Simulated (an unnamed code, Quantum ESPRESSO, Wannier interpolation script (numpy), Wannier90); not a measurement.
# Spin Hall response of 1T TaSSe monolayer, part 2 of 3

Aim: the intrinsic spin Hall conductivity of 1T TaSSe monolayer and its change with filling.

Quantum ESPRESSO and Wannier90; PBE, plane waves, spinors with spin–orbit coupling; Wannier interpolation.

So far. Step 4 (The state with spin–orbit coupling): The run, held to time reversal, converged; its Fermi energy lies at 1.19 eV on this program's zero.

## Step 8: Wannier90

Level of this step: PBE plane-wave DFT on spinors with spin-orbit coupling, PseudoDojo norm-conserving fully relativistic potentials; Wannier functions (Wannier90).

The subspace is chosen for smoothness across the zone with the frozen states kept; with no localisation steps the functions are the projections of the trial orbitals on that subspace.

w.win reads:

```
num_wann = 28
num_bands = 94
exclude_bands = 1-18
dis_win_max = 21.74
dis_froz_max = 4.19
dis_num_iter = 100
dis_conv_tol = 1e-7
dis_mix_ratio = 0.8
num_iter = 0
conv_tol = 1e-6
conv_window = 4
num_print_cycles = 50
guiding_centres = true
spinors = true
spn_formatted = true
write_u_matrices = true
begin projections
f=-0.000000,0.000000,0.504397:s;d
f=0.333333,0.666667,0.595704:s;p
f=0.666667,0.333333,0.399899:s;p
end projections
begin unit_cell_cart
ang
 3.44248030 -0.00000000 0.00000000
 -1.72124015 2.98127539 -0.00000000
 0.00000000 -0.00000000 16.25000000
end unit_cell_cart
begin atoms_frac
Ta -0.00000000 0.00000000 0.50439720
S 0.33333333 0.66666667 0.59570393
Se 0.66666667 0.33333333 0.39989886
end atoms_frac
mp_grid = 5 5 1
begin kpoints
 0.0000000000 0.0000000000 0.0000000000
 0.0000000000 0.2000000000 0.0000000000
 0.0000000000 0.4000000000 0.0000000000
 ... (the rest of the uniform mesh)
end kpoints
```

Run with:

```console
OMP_NUM_THREADS=1 mpirun -n 4 wannier90.x w > wannier90.out
```

Output:

```text
[excerpt: banners, tables of k-points and intermediate centres left out]
                                    SYSTEM
                                    ------
                              Lattice Vectors (Ang)
                    a_1     3.442480  -0.000000   0.000000
                    a_2    -1.721240   2.981275  -0.000000
                    a_3     0.000000  -0.000000  16.250000
                   Unit Cell Volume:     166.77345  (Ang^3)
                        Reciprocal-Space Vectors (Ang^-1)
                    b_1     1.825191   1.053775   0.000000
                    b_2     0.000000   2.107549   0.000000
                    b_3     0.000000   0.000000   0.386658
 *----------------------------------------------------------------------------*
 |   Site       Fractional Coordinate          Cartesian Coordinate (Ang)     |
 +----------------------------------------------------------------------------+
 | ta   1   0.00000   0.00000   0.50440   |    0.00000   0.00000   8.19645    |
 | s    1   0.33333   0.66667   0.59570   |   -0.00000   1.98752   9.68019    |
 | se   1   0.66667   0.33333   0.39990   |    1.72124   0.99376   6.49836    |
 *----------------------------------------------------------------------------*
                                ------------
[... cut ...]
  WF centre and spread   10  (  0.000000, -0.129795,  8.231063 )     1.68905335
  WF centre and spread   11  (  0.000001,  0.130534,  8.231063 )     1.68926516
  WF centre and spread   12  (  0.000001,  0.130534,  8.231063 )     1.68926516
  WF centre and spread   13  ( -0.000017,  1.987526,  9.644949 )     1.26724315
  WF centre and spread   14  ( -0.000017,  1.987526,  9.644949 )     1.26724315
  WF centre and spread   15  ( -0.000000,  1.987517,  9.597054 )     1.94082508
  WF centre and spread   16  ( -0.000000,  1.987517,  9.597054 )     1.94082508
  WF centre and spread   17  (  0.000017,  2.079303,  9.513271 )     1.80865568
  WF centre and spread   18  (  0.000017,  2.079303,  9.513271 )     1.80865568
  WF centre and spread   19  ( -0.000001,  1.892772,  9.513270 )     1.80873745
  WF centre and spread   20  ( -0.000001,  1.892772,  9.513270 )     1.80873745
  WF centre and spread   21  (  1.721256,  0.993750,  6.501516 )     0.99234381
  WF centre and spread   22  (  1.721256,  0.993750,  6.501516 )     0.99234381
  WF centre and spread   23  (  1.721241,  0.993758,  6.405668 )     1.58695086
  WF centre and spread   24  (  1.721241,  0.993758,  6.405668 )     1.58695086
  WF centre and spread   25  (  1.721227,  1.060514,  6.423348 )     1.47229012
  WF centre and spread   26  (  1.721227,  1.060514,  6.423348 )     1.47229012
  WF centre and spread   27  (  1.721241,  0.925161,  6.423348 )     1.47231399
  WF centre and spread   28  (  1.721241,  0.925161,  6.423348 )     1.47231399
  Sum of centres and spreads ( 13.769919, 23.844536,224.253457 )    46.66247642
         Spreads (Ang^2)       Omega I      =    32.542992248
        ================       Omega D      =     0.080591072
                               Omega OD     =    14.038893113
    Final Spread (Ang^2)       Omega Total  =    46.662476433
 Writing checkpoint file w.chk... done
 *---------------------------------------------------------------------------*
 |                               PLOTTING                                    |
 *---------------------------------------------------------------------------*
 *===========================================================================*
 *===========================================================================*
 All done: wannier90 exiting
```

Hardware: 4 MPI ranks of Arm Neoverse V2, shared host.

Wannier90's subspace iteration was stopped at its cap, which is common practice; the check of the interpolation is the first test of the model.

This step gave:

```yaml
gauge_invariant_spread: 32.54 Å²
diagonal_spread: 0.08059 Å²
off_diagonal_spread: 14.04 Å²
total_spread: 46.66 Å²
```

## Step 9: Check of the interpolation

Before any sum the model is held against the path.

w.win reads:

```
(the same file with)
geninterp = true
```

Run with:

```console
OMP_NUM_THREADS=1 postw90.x w > geninterp.out
```

Output:

```text
[excerpt: banners, tables of k-points and intermediate centres left out]
                                    SYSTEM
                                    ------
                              Lattice Vectors (Ang)
                    a_1     3.442480  -0.000000   0.000000
                    a_2    -1.721240   2.981275  -0.000000
                    a_3     0.000000  -0.000000  16.250000
                   Unit Cell Volume:     166.77345  (Ang^3)
                        Reciprocal-Space Vectors (Ang^-1)
                    b_1     1.825191   1.053775   0.000000
                    b_2     0.000000   2.107549   0.000000
                    b_3     0.000000   0.000000   0.386658
 *----------------------------------------------------------------------------*
 |   Site       Fractional Coordinate          Cartesian Coordinate (Ang)     |
 +----------------------------------------------------------------------------+
 | ta   1   0.00000   0.00000   0.50440   |    0.00000   0.00000   8.19645    |
 | s    1   0.33333   0.66667   0.59570   |   -0.00000   1.98752   9.68019    |
 | se   1   0.66667   0.33333   0.39990   |    1.72124   0.99376   6.49836    |
 *----------------------------------------------------------------------------*
 *-------------------------------- POSTW90 -----------------------------------*
 |  Number of Wannier Functions               :                28             |
 |  Number of electrons per state             :                 1             |
 |  Scissor shift applied to conduction bands :             0.000             |
 |  Number of valence bands                   :       not defined             |
 |  Fermi energy (eV)                         :             0.000             |
 |  Output verbosity (1=low, 5=high)          :                 1             |
[... cut ...]
 *----------------------------------------------------------------------------*
 *----------------------------------------------------------------------------*
 *------------------------Generic Band Interpolation--------------------------*
 |  Compute Properties at given k-points      :                 T             |
 |  Calculate band gradients                  :                 F             |
 |  Write data into a single file             :                 T             |
 *----------------------------------------------------------------------------*
 *---------------------------------- K-MESH ----------------------------------*
 +----------------------------------------------------------------------------+
 |                    Distance to Nearest-Neighbour Shells                    |
 |                    ------------------------------------                    |
 |          Shell             Distance (Ang^-1)          Multiplicity         |
 |          -----             -----------------          ------------         |
 +----------------------------------------------------------------------------+
 | The b-vectors are chosen automatically                                     |
 | The following shells are used:                       1,  2                 |
 +----------------------------------------------------------------------------+
 |                        Shell   # Nearest-Neighbours                        |
 |                        -----   --------------------                        |
 |                          1               2                                 |
 |                          2               6                                 |
 +----------------------------------------------------------------------------+
 | Completeness relation is fully satisfied [Eq. (B1), PRB 56, 12847 (1997)]  |
 +----------------------------------------------------------------------------+
 |                  b_k Vectors (Ang^-1) and Weights (Ang^2)                  |
 |                  ----------------------------------------                  |
 |            No.         b_k(x)      b_k(y)      b_k(z)        w_b           |
 |            ---        --------------------------------     --------        |
 +----------------------------------------------------------------------------+
 |                           b_k Directions (Ang^-1)                          |
 |                           -----------------------                          |
 |            No.           x           y           z                         |
 |            ---        --------------------------------                     |
 +----------------------------------------------------------------------------+
 Reading restart information from file w.chk :
 written on   at 23:43:27 ... done
 *---------------------------------------------------------------------------*
 |                      Generic Band Interpolation routines                  |
 *---------------------------------------------------------------------------*
 |                                All done.                                  |
 *---------------------------------------------------------------------------*
 *===========================================================================*
 *===========================================================================*
 All done: postw90 exiting
```

Wannier model against the run's bands. Electronic bands along the path, in eV, zero at the Fermi level; # counts the bands kept:

| point | #9 | #10 | #11 | #12 | #13 | #14 | #15 | #16 |
| --- | --- | --- | --- | --- | --- | --- | --- | --- |
| Γ | -0.51 | -0.51 | -0.26 | -0.26 | 0.01 | 0.01 | 0.14 | 0.14 |
| halfway | -2.18 | -2.08 | -1.66 | -1.61 | -0.50 | -0.47 | 1.39 | 1.47 |
| M | -2.72 | -2.72 | -1.66 | -1.66 | -1.06 | -1.06 | 2.12 | 2.12 |
| halfway | -3.35 | -3.26 | -2.82 | -2.77 | 0.09 | 0.11 | 1.93 | 1.97 |
| K | -3.49 | -3.42 | -3.40 | -3.33 | 1.26 | 1.29 | 1.36 | 1.40 |
| halfway | -2.82 | -2.72 | -2.01 | -1.92 | 0.16 | 0.27 | 0.73 | 0.89 |
| Γ | -0.51 | -0.51 | -0.26 | -0.26 | 0.01 | 0.01 | 0.14 | 0.14 |

The same for DFT:

```
point     #9    #10    #11    #12    #13    #14   #15   #16
    Γ  -0.51  -0.51  -0.26  -0.26   0.01   0.01  0.14  0.14
    M  -2.81  -2.81  -1.68  -1.68  -1.04  -1.04  2.18  2.18
    K  -3.48  -3.43  -3.39  -3.34   1.22   1.25  1.31  1.40
    Γ  -0.51  -0.51  -0.26  -0.26   0.01   0.01  0.14  0.14
```

Read from the output:

| Quantity | Value |
| --- | --- |
| miss along the path near the Fermi energy, r.m.s. | 0.0126 eV |
| miss along the path near the Fermi energy, largest | 0.0404 eV |

(Continued in part 3 of 3.)

[Logs and program files are shortened in this print: banners, set-up blocks, solver, clock and traceback lines can be left out without a mark of their own.]

[Logs are printed without paths, hosts, clocks, repeated set-up lines and the standing remarks that a program may print on its own settings, such as how far it seeks lower states.]

[Hosts, paths, dates, database ids (printed as entryN), source tags and the programs' standing remarks are cut or masked in the printed files.]

[Where a cell is said to come from a database of computed structures, the database is the Materials Project.]

[Lattice constants of own cells that a recipe calls measured were typed without a cited source.]

[This study's Quantum ESPRESSO runs used version 7.5.]
